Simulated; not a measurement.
# Band gap of SnS2/SnS2 (1T bilayer) from density functionals to GW

Aim: the gap of SnS2/SnS2 (1T bilayer) at several levels of theory on one structure, with the time that each takes.

Method: density functionals, hybrids and G0W0, plane waves, PAW.

### 1. The structure

The cell holds 6 atoms: 2 Sn and 4 S. Its edges and angles: a = 3.627 Å, b = 3.627 Å, c = 40.500 Å, α = 90.0°, β = 90.0°, γ = 120.0°. Regions: layer 1 (SnS2), 3 atoms (1 Sn and 2 S); layer 2 (SnS2), 3 atoms (1 Sn and 2 S). Vacuum lies along c.

The structure was relaxed with LDA. The runs that relaxed it are not among those shown. The Coulomb interaction is cut off across the vacuum.

The logs state that the PAW files were generated under PBE.

### 2. LDA on the 6×6×1 mesh

Levels along a band path and on the mesh show where this functional puts the band edges.

This step: DFT, LDA, plane waves, PAW; PAW set soft_1.

input.yaml

```yaml
crystal:
  lattice:
    - [3.6265353099, 0.0, 0.0]
    - [-1.813267655, 3.1406717061, 0.0]
    - [0.0, 0.0, 40.5]
  atoms:
    - { symbol: Sn, position: [0.0, 0.0, 0.4294629998] }
    - { symbol: S, position: [0.3333333333, 0.6666666667, 0.4657280877] }
    - { symbol: S, position: [0.6666666667, 0.3333333333, 0.393378664] }
    - { symbol: Sn, position: [0.6666666667, 0.3333333333, 0.5704848011] }
    - { symbol: S, position: [0.3333333333, 0.6666666667, 0.606621336] }
    - { symbol: S, position: [0.0, 0.0, 0.5342433797] }
  periodic: [true, true, false]
kpoints:
  mp_grid: { grid: [6, 6, 1] }
  band_path:
    path:
      - [0, 0, 0]
      - [0.5, 0, 0]
      - [0.3333333333333, 0.3333333333333, 0]
      - [0, 0, 0]
    npoints: 10
hamiltonian:
  xc: lda
  pseudopotentials: { kind: paw, paw: { folder: soft_1 }, xc_functional: pbe }
scf:
  occupations: { method: fermi_dirac, width: 0.02 }
  n_extra_bands: 6
output:
  eigenvalues: true
  write_density: true
  write_potential: true
  elf: true
  volumetric_format: npy
```

Command:

```sh
$ dft run input.yaml --threads 4 --pin off --max-ram 17510MiB --backend cpu --events-out ev --progress --plain --runs-dir out
```

Numbers of over 12 decimals in the logs are rounded to 6 here.

What it wrote:

```text
scf.n_extra_bands = 6 over 26 filled bands (N_el = 52.0): the run solves 32 bands
Engine: dft, aarch64-unknown-linux-gnu
Pseudopotentials: kind: paw
Pseudopotential: Sn, paw, valence charge 14, recommended cutoff 420 eV (normal), soft_1/Sn.paw
Pseudopotential: S, paw, valence charge 6, recommended cutoff 420 eV (normal), soft_1/S.paw
Functional definition: SPW92
  exchange = slater_x
  correlation = pw_c
Crystal: 6 atoms, lattice volume = 461.285 Å³
Basis set: ecut = 420 eV, 8871 PW (Γ)
Bands: 32, of which v1, the nominal top of the filled ones, is band 26 counted from 1 (25 counted from 0)
Symmetry: 6 space group operations
Space group: P3m1 (ITA 156), of the structure as read, at distance tolerance 7.7e-5 Å
k-points: 7 of 36 (time reversal used)
Non-local potential: Sn, projectors of the file, l = 0: 2, l = 1: 2, l = 2: 2, l = 3: 1
Non-local potential: S, projectors of the file, l = 0: 2, l = 1: 2, l = 2: 1
PAW form: soft (Blöchl's): semilocal exchange-correlation on the pseudo side does not see the compensation charge
PAW frozen core: Sn, regenerated for the run's functional, and the local potential with it (the file was generated under x = pbe(κ = 0.804, μ = 0.219515), c = pbe(β = 0.066725))
PAW frozen core: S, regenerated for the run's functional, and the local potential with it (the file was generated under x = pbe(κ = 0.804, μ = 0.219515), c = pbe(β = 0.066725))
PAW one-centre angular grid: Sn, 590 points (default); XC on 64 Gauss nodes
PAW one-centre angular grid: S, 110 points (default); XC on 64 Gauss nodes
Initial density: superposition of atomic densities (neutral atoms: chi_scale 0, normalization atom)
Initial wavefunctions: pseudopotential atomic-orbital guess
Functional: x = slater, c = lda
SCF iter   1: F=—  HF=-15240.587498 eV  |F-HF|=—  |Δ(HF+E_count)|=         —  Δρ=2.06e-2  dr2=2.97e0  ethr=3.10e-3  ⟨swp⟩=19.6  Hψ=1934  notcnv=0
preconditioner: auto → Resta (q_TF=auto, 1.896 Å⁻¹)  ε∞=1.7  [insulator: Δε(μ)=1.799 eV  Ē_g=15.139 eV  σ=0.020 eV  W_gap=1.00  n_scr=24 (ndim 8)  ℏωp=12.5 eV  f_vac=0.694  D(μ)=0.00/eV (n_scr^D=0)  ε∞_Penn≈1.7  vacuum switching on, ρ_ref=1.7e-2 e/Å³]
SCF iter   2: F=—  HF=-15239.645851 eV  |F-HF|=—  |Δ(HF+E_count)|=   9.42e-1  Δρ=8.14e-3  dr2=2.61e-1  ethr=3.10e-3  ⟨swp⟩=4.9  Hψ=608  notcnv=0  defer=12
SCF iter   3: F=—  HF=-15239.593900 eV  |F-HF|=—  |Δ(HF+E_count)|=   5.20e-2  Δρ=3.83e-3  dr2=6.14e-2  ethr=5.02e-4  ⟨swp⟩=3.9  Hψ=434  notcnv=0  defer=12
SCF iter   4: F=—  HF=-15239.596717 eV  |F-HF|=—  |Δ(HF+E_count)|=   2.82e-3  Δρ=1.91e-3  dr2=1.12e-1  ethr=1.18e-4  ⟨swp⟩=4.7  Hψ=490  notcnv=0  defer=12
SCF iter   5: F=—  HF=-15239.584923 eV  |F-HF|=—  |Δ(HF+E_count)|=   1.18e-2  Δρ=8.27e-4  dr2=9.65e-3  ethr=1.18e-4  ⟨swp⟩=4.0  Hψ=350  notcnv=0  defer=12
SCF iter   6: F=—  HF=-15239.583974 eV  |F-HF|=—  |Δ(HF+E_count)|=   9.49e-4  Δρ=2.07e-4  dr2=6.25e-4  ethr=1.86e-5  ⟨swp⟩=2.9  Hψ=347  notcnv=0  defer=12
SCF iter   7: F=—  HF=-15239.584013 eV  |F-HF|=—  |Δ(HF+E_count)|=   3.81e-5  Δρ=1.09e-4  dr2=2.95e-4  ethr=1.20e-6  ⟨swp⟩=3.3  Hψ=446  notcnv=0  defer=12
SCF iter   8: F=—  HF=-15239.583983 eV  |F-HF|=—  |Δ(HF+E_count)|=   2.91e-5  Δρ=4.65e-5  dr2=7.83e-6  ethr=5.68e-7  ⟨swp⟩=2.4  Hψ=263  notcnv=0  defer=12
SCF iter   9: F=—  HF=-15239.584084 eV  |F-HF|=—  |Δ(HF+E_count)|=   1.01e-4  Δρ=1.28e-5  dr2=6.18e-7  ethr=1.51e-8  ⟨swp⟩=3.1  Hψ=515  notcnv=0  defer=12
SCF iter  10: F=-15239.584084 eV  HF=-15239.584084 eV  |F-HF|=2.86e-8  |Δ(HF+E_count)|=   2.77e-8  Δρ=3.99e-6  dr2=7.46e-8  ethr=1.92e-10  ⟨swp⟩=18.3  Hψ=1202  notcnv=0
SCF 1 converged in 10 iterations: F = -15239.584084 eV  dr2 = 7.46e-8
[...]
NSCF: frozen V_eff on 31 k-points
WARN: The output density's exchange-correlation potential varies sharply where the density is thin. Do not read a vacuum level from v_tot or v_xc, or from such a field of the output density. On a cell that repeats whose density bears no net charge and no dipole along the vacuum's axis use v_es (v_loc + v_h of the components); under efield.dipole_correction with no amplitude use v_es + v_field, which holds any externa [...]
SCF converged after 10 iterations
Free energy (F): -15239.584084 eV
Harris-Foulkes:  -15239.584084 eV  (|F-HF|=2.86e-8)
Internal energy: -15239.584084 eV  (E = F + TS)
E sigma→0 (E₀):  -15239.584084 eV
Fermi energy:    -6.173649 eV
--- Per-component energies (eV) ---
  E_band       = -928.075656
  E_kinetic    = 764.208958
  E_local      = -144861.002497  (includes V_loc(G=0)·N_el)
  E_nonlocal   = 442.664891
  E_hartree    = 71958.718106
  E_xc         = -601.523623
  E_vxc        = -492.806386  (∫ρ·V_xc dr)
  E_paw        = -10763.026950  (= ΣΔE_a)
  E_vpaw       = -698.586633  (= ΣTr[D̂ρ^β])
  E_aug_tail   = 0.000561  (compensation charges beyond the density's cutoff)
  E_ewald      = 67818.913898
  E_core_change = 1.462573  (= ΣΔE_core)
  E_smearing   = -0.000000  (= −TS)
  E_closure    = 0.000000  (closes the sum)
  Σ components = -15239.584084   (vs F -15239.584084, Δ=0.00e0)
--- Band table (eV; the first three rows and the last of 7) ---
  k-point 0: bands = [... 22 lower, -7.0510, -7.0510, -6.9491, -6.9491, -4.6884, -3.9629, -3.2589, -3.1581, ... 2 higher]
  k-point 1: bands = [... 22 lower, -7.8767, -7.0386, -6.9977, -6.8388, -3.9907, -3.8813, -2.3629, -2.1823, ... 2 higher]
  k-point 2: bands = [... 22 lower, -7.7041, -7.2014, -7.1576, -6.9740, -5.0190, -4.7653, -2.1785, -1.9806, ... 2 higher]
  k-point 6: bands = [... 22 lower, -7.9692, -7.6668, -7.6448, -7.2767, -4.2838, -4.2046, -1.2129, -0.9306, ... 2 higher]
```

Elapsed: 10 s, on 4 threads of Arm Neoverse V1, shared host; peak memory 0.76 GiB.

Reading the cycles: dr2 is the Hartree energy of the density residual (eV), the measure of convergence; HF is the Harris–Foulkes estimate of the energy, which meets the free energy F at convergence.

Numbers from this step:

* filled bands: 26
* gap: 1.311 eV
* valence top at: k = (0.150, 0.000, 0.000)
* conduction bottom at: M
* least direct gap: 1.542 eV
* cell height: 40.5 Å
* thickness between outer atoms: 8.636 Å
* ionisation potential (top face): 6.851 eV
* electron affinity (top face): 5.540 eV

Over mesh and path the gap is 1.311 eV, from k = (0.150, 0.000, 0.000) to k = (0.500, 0.000, 0.000). The least direct gap found is 1.542 eV, at k = (0.500, 0.000, 0.000). The program's warnings for this run: xc potential rough in thin density.

### 3. LDA+SOC on the 6×6×1 mesh

This run has two-component orbitals with spin-orbit coupling.

This step: DFT, LDA with spin-orbit coupling, plane waves, PAW; PAW set soft_1.

input.yaml, the sections that differ from step 2:

```yaml
kpoints:
  mp_grid: { grid: [6, 6, 1] }
  band_path:
    path:
      - [0.0, 0.0, 0.0]
      - [0.5, 0.0, 0.0]
      - [0.3333333333, 0.3333333333, 0.0]
      - [0.15, 0.0, 0.0]
    npoints: 1
hamiltonian:
  xc: lda
  pseudopotentials: { kind: paw_fr, paw: { folder: soft_1 }, xc_functional: pbe }
scf:
  occupations: { method: fixed }
  n_extra_bands: 12
magnetization:
  noncollinear: true
  spin_orbit: true
# crystal, output: as in step 2
```

What it wrote:

```text
[...]
non-collinear run that drives no moment, with spin-orbit: no starting moment large enough to seed its density (crystal.atoms[].spin), no starting occupations that ask for one, no magnetisation constraint and no magnetic field, so the semilocal B_xc is pinned to zero
Crystal: 6 atoms, lattice volume = 461.285 Å³
Basis set: ecut = 420 eV, 8871 PW (Γ)
Bands: 64, of which v1, the nominal top of the filled ones, is band 52 counted from 1 (51 counted from 0)
Symmetry: 6 space group operations + 6 with time reversal
[...]
k-points: 7 of 36 (time reversal used)
Projection manifold: j_resolved (fully-relativistic pseudo-atomic orbitals)
[...]
site 1: m = (+0.0000, +0.0000, +0.0000) μB, |m| = 0.0000 μB  (R = 1.05 Å)
  site 2: m = (+0.0000, +0.0000, +0.0000) μB, |m| = 0.0000 μB  (R = 1.05 Å)
  site 3: m = (+0.0000, +0.0000, +0.0000) μB, |m| = 0.0000 μB  (R = 1.05 Å)
  site 4: m = (+0.0000, +0.0000, +0.0000) μB, |m| = 0.0000 μB  (R = 1.05 Å)
  site 5: m = (+0.0000, +0.0000, +0.0000) μB, |m| = 0.0000 μB  (R = 1.05 Å)
Free energy (F): -15243.699895 eV
[...]
Internal energy: -15243.699895 eV  (E = F + TS)
E sigma→0 (E₀):  -15243.699895 eV
Fermi energy:    -6.833755 eV
[...]
--- Band table (eV; the first three rows and the last of 7) ---
  k-point 0: bands = [... 48 lower, -6.9707, -6.9707, -6.9231, -6.9231, -4.6819, -4.6819, -3.9574, -3.9574, ... 8 higher]
  k-point 1: bands = [... 48 lower, -6.9947, -6.9907, -6.8343, -6.8338, -3.9898, -3.9874, -3.8794, -3.8781, ... 8 higher]
  k-point 2: bands = [... 48 lower, -7.1592, -7.1534, -6.9700, -6.9691, -5.0154, -5.0133, -4.7635, -4.7600, ... 8 higher]
  k-point 6: bands = [... 48 lower, -7.6482, -7.6392, -7.2798, -7.2709, -4.2799, -4.2778, -4.2005, -4.1986, ... 8 higher]
[key lines of the parts left out:]
SCF converged after 11 iterations
Magnetization: |M| = 0.0000 μB,  M = (+0.0000, +0.0000, +0.0000) μB
```

Run time: 43 s. Hardware: 4 threads; peak memory 2.1 GiB; 2.8 min of CPU time.

Numbers from this step:

```
gap                             : 1.313 eV
valence top at                  : k = (0.150, 0.000, 0.000)
conduction bottom at            : M
least direct gap                : 1.545 eV
cell height                     : 40.5 Å
thickness between outer atoms   : 8.636 Å
ionisation potential (top face) : 6.846 eV
electron affinity (top face)    : 5.534 eV
```

Over mesh and listed points the gap is 1.313 eV, from k = (0.150, 0.000, 0.000) to k = (0.500, 0.000, 0.000). The least direct gap found is 1.545 eV, at k = (0.500, 0.000, 0.000). LDA+SOC against LDA: 1.313 − 1.311 = +0.002 eV, with the same mesh, set of files (read in its fully relativistic form for the spin-orbit run) and cutoff, and both edges at the same k points. The spin-orbit run sees mesh and listed points alone, so its gap is an upper bound: the coupling can move an edge off these points, the more so as this crystal has no centre of inversion, and the change over the zone, its sign included where it is small, is not known. The program's warnings for this run: xc potential rough in thin density.

### 4. HSE06 on the 6×6×1 mesh

HSE06 mixes in a quarter of exact exchange at short range.

This step: DFT, HSE06, plane waves, PAW; PAW set soft_1.

Changes to input.yaml since step 3:

```diff
@@ -23,15 +23,8 @@
 hamiltonian:
-  xc: lda
-  pseudopotentials: { kind: paw_fr, paw: { folder: soft_1 }, xc_functional: pbe }
+  xc: hse06
+  pseudopotentials: { kind: paw, paw: { folder: soft_1 } }
 scf:
   occupations: { method: fixed }
-  n_extra_bands: 12
-magnetization:
-  noncollinear: true
-  spin_orbit: true
+  n_extra_bands: 6
 output:
   eigenvalues: true
-  write_density: true
-  write_potential: true
-  elf: true
-  volumetric_format: npy
```

What it wrote:

```text
[...]
davidson cushion auto → on  (no smearing: the cushion is to keep the highest requested band from converging to the state above it; pin scf.eigensolver.cushion to override)
Crystal: 6 atoms, lattice volume = 461.285 Å³
Basis set: ecut = 420 eV, 8871 PW (Γ)
Bands: 32, of which v1, the nominal top of the filled ones, is band 26 counted from 1 (25 counted from 0)
[... 1 set-up line as in the run before ...]
[...]
k-points: 7 of 36 (time reversal used)
[...]
k-point 0: bands = [... 22 lower, -7.5286, -7.5286, -7.4229, -7.4229, -3.9915, -3.2895, -2.5804, -2.4690, ... 2 higher]
  k-point 1: bands = [... 22 lower, -8.4180, -7.5595, -7.4646, -7.2991, -3.3309, -3.2204, -1.6200, -1.4441, ... 2 higher]
  k-point 2: bands = [... 22 lower, -8.2727, -7.6861, -7.6829, -7.4461, -4.4359, -4.1754, -1.4350, -1.2355, ... 2 higher]
  k-point 6: bands = [... 22 lower, -8.5283, -8.2003, -8.1875, -7.8070, -3.6547, -3.5640, -0.4358, -0.1266, ... 2 higher]
  the weakly bound empty levels are not read free of the cell's end (exact_exchange)
[key lines of the parts left out:]
Free energy (F): -15669.438805 eV
Fermi energy:    -7.299106 eV
```

Elapsed: 3.1 min, on 4 threads; peak memory 6.8 GiB; 12 min of CPU time.

Numbers from this step:

```
gap                             : 2.315 eV
valence top at                  : k = (0.150, 0.000, 0.000)
conduction bottom at            : M
least direct gap                : 2.567 eV
ionisation potential (top face) : 7.308 eV
electron affinity (top face)    : 4.994 eV
exact-exchange fraction         : 0.25
```

Over mesh and listed points the gap is 2.315 eV, from k = (0.150, 0.000, 0.000) to k = (0.500, 0.000, 0.000). The least direct gap found is 2.567 eV, at k = (0.500, 0.000, 0.000). HSE06 against LDA: 2.315 − 1.311 = +1.004 eV, with the same mesh, files and cutoff, and both edges at the same k points.

### 5. G0W0@LDA, 6×6×1 mesh, 680 empty bands, screening to 75 eV, PAW set soft_1 files

G0W0 replaces the xc potential by a self-energy built once from the orbitals of the start. Levels are corrected in the window of bands that the input names, at points of the mesh.

This step: G0W0 on LDA, plane waves, PAW; PAW set soft_1.

Changes to input.yaml since step 4:

```diff
@@ -15,16 +15,13 @@
   mp_grid: { grid: [6, 6, 1] }
-  band_path:
-    path:
-      - [0.0, 0.0, 0.0]
-      - [0.5, 0.0, 0.0]
-      - [0.3333333333, 0.3333333333, 0.0]
-      - [0.15, 0.0, 0.0]
-    npoints: 1
 hamiltonian:
-  xc: hse06
-  pseudopotentials: { kind: paw, paw: { folder: soft_1 } }
+  xc: lda
+  pseudopotentials: { kind: paw, paw: { folder: soft_1 }, xc_functional: pbe }
 scf:
   occupations: { method: fixed }
-  n_extra_bands: 6
-output:
-  eigenvalues: true
+  convergence: { dr2_threshold: 1.0e-10 }
+gw:
+  n_empty_bands: 680
+  ecut_chi: 75.0
+  qp_bands: [v2, c2]
+  qp_kpoints: band_edges
+  screening: { model: contour_deformation }
```

What it wrote:

```text
[...]
Crystal: 6 atoms, lattice volume = 461.285 Å³
Basis set: ecut = 420 eV, 8871 PW (Γ)
Bands: 32, of which v1, the nominal top of the filled ones, is band 26 counted from 1 (25 counted from 0)
[... 1 set-up line as in the run before ...]
[...]
k-points: 7 of 36 (time reversal used)
[...]
1    28     -3.8813   -11.8052    -3.5760   -16.2971  0.7500    -2.9443    -2.9654  root
[...]
6    25     -7.6448   -17.6920     2.3022   -14.9591  0.7148    -8.0825    -8.0755  root
     6    26     -7.2767   -17.9816     2.1549   -15.4291  0.7241    -7.6787    -7.6743  root
     6    27     -4.2839   -11.0931    -3.4704   -15.4416  0.7508    -3.3870    -3.4058  root
     6    28     -4.2046   -11.3174    -3.5233   -15.7259  0.7479    -3.2961    -3.3194  root
[key lines of the parts left out:]
SCF converged after 13 iterations
Free energy (F): -15239.584084 eV
Fermi energy:    -6.838809 eV
```

Run time: 20 min. Hardware: 4 threads; peak memory 9 GiB.

Numbers from this step:

* bands summed: 706
* plane waves in the screening matrix: 723
* G0W0 gap over the corrected points: 2.412 eV
* k of the valence top: 0, 0.1667, 0
* k of the conduction bottom: 0, -0.5, 0
* starting gap on the mesh: 1.312 eV
* Z at the valence top: 0.7332
* Z at the conduction bottom: 0.7664
* least direct G0W0 gap over the corrected points: 2.672 eV

Over all 7 irreducible mesh points the G0W0 gap is 2.412 eV, from k = (0.000, 0.167, 0.000) to k = (0.000, -0.500, 0.000). The LDA gap of this run on the mesh is 1.312 eV. The two states that bound the G0W0 gap lie that far apart at the start, so the correction of the gap is 2.412 − 1.312 = +1.100 eV.

### 6. Gap and time by level

Each gap is the least one over the points named; times are wall times on shared hosts, not benchmarks. A G0W0 time includes the run's own self-consistent start. Runs with listed points see these and the mesh alone, so an edge that moves elsewhere is missed. Rows marked * are further runs, not shown as steps, whose inputs differ from the G0W0 step on the same start in the columns given; solver thresholds can differ too. Symmetry makes (0.500, 0.000, 0.000) and (0.000, -0.500, 0.000) one point.

| level | mesh | files, cutoff | bands summed, screening | points | gap (eV) | valence top | conduction bottom | least direct gap (eV) | time |
| --- | --- | --- | --- | --- | --- | --- | --- | --- | --- |
| LDA | 6×6×1 | soft_1 PAW, 420 eV | - | mesh and path | 1.311 | (0.150, 0.000, 0.000) | (0.500, 0.000, 0.000) | 1.542 | 10 s |
| LDA+SOC | 6×6×1 | soft_1 PAW, 420 eV | - | mesh and listed points | 1.313 | (0.150, 0.000, 0.000) | (0.500, 0.000, 0.000) | 1.545 | 43 s |
| HSE06 | 6×6×1 | soft_1 PAW, 420 eV | - | mesh and listed points | 2.315 | (0.150, 0.000, 0.000) | (0.500, 0.000, 0.000) | 2.567 | 3.1 min |
| G0W0@LDA* | 6×6×1 | soft_1 PAW, 420 eV | 300, 41 eV | all 7 irreducible mesh points | 2.395 | (0.000, 0.167, 0.000) | (0.000, -0.500, 0.000) | 2.669 | 3 min |
| G0W0@LDA | 6×6×1 | soft_1 PAW, 420 eV | 706, 75 eV | all 7 irreducible mesh points | 2.412 | (0.000, 0.167, 0.000) | (0.000, -0.500, 0.000) | 2.672 | 20 min |

### 7. Summary of results

```
LDA, over mesh and path                                         : 1.311 eV
LDA+SOC, over mesh and listed points                            : 1.313 eV
HSE06, over mesh and listed points                              : 2.315 eV
G0W0@LDA (706 bands, 6×6×1), over all 7 irreducible mesh points : 2.412 eV
known limits                                                    : finite bands, screening cutoff and k mesh; no spin-orbit coupling in G0W0
```

In words: The rows run from 1.311 eV (LDA) to 2.412 eV (G0W0@LDA (706 bands, 6×6×1)). They differ in bands and screening cutoff of G0W0 and the points over which the gap was sought as well as in level, so only pairs that share these are like for like. LDA+SOC against LDA: 1.313 − 1.311 = +0.002 eV, with the same mesh, set of files (read in its fully relativistic form for the spin-orbit run) and cutoff, and both edges at the same k points. The spin-orbit run sees mesh and listed points alone, so its gap is an upper bound: the coupling can move an edge off these points, the more so as this crystal has no centre of inversion, and the change over the zone, its sign included where it is small, is not known. HSE06 against LDA: 2.315 − 1.311 = +1.004 eV, with the same mesh, files and cutoff, and both edges at the same k points. G0W0@LDA (706 bands, 6×6×1) moves the gap of its own start on the mesh by 2.412 − 1.312 = +1.100 eV, between the same two levels. Over mesh and path, LDA puts the valence top at k = (0.150, 0.000, 0.000), where no G0W0 correction was computed. The G0W0 gap over the whole zone is therefore not known from this run; at its settings it can only be equal to or under the 2.412 eV found, and no correction is carried over from another point. For the start itself the gap is 1.311 eV over mesh and path and 1.312 eV on the mesh of the G0W0 run. What spin-orbit coupling does to the G0W0 levels was not computed, so no sum with the G0W0 gap is formed. For G0W0@LDA: from 300 bands and 41 eV to 706 bands and 75 eV the gap moves by 2.412 − 2.395 = +0.017 eV; bands and screening cutoff rise together, so their parts are not told apart. Two runs can't test a law of convergence, so the limit is not known. The G0W0 runs are scalar-relativistic. No pair of G0W0 runs that differ in the mesh alone is shown (6×6×1 is a supercell whose nearest images lie 22 Å apart), so the error from the mesh is not known here. G0W0 is shown with one set of atomic data (soft_1 PAW), so the error from the files is not known here.

[Paths, hosts, dates, memory and timing lines, banners, echoed tables and standing remarks are left out of the program output.]

[Logs are printed without paths, hosts, clocks, repeated set-up lines and the standing remarks that a program may print on its own settings, such as how far it seeks lower states.]

[Runs of the session that timed out or met a known fault of the program may be left out.]

[Cells called generated may have been cut or substituted from an entry of the Crystallography Open Database or the Materials Project.]

[Hosts, paths, dates, database ids (printed as entryN), source tags and the programs' standing remarks are cut or masked in the printed files.]
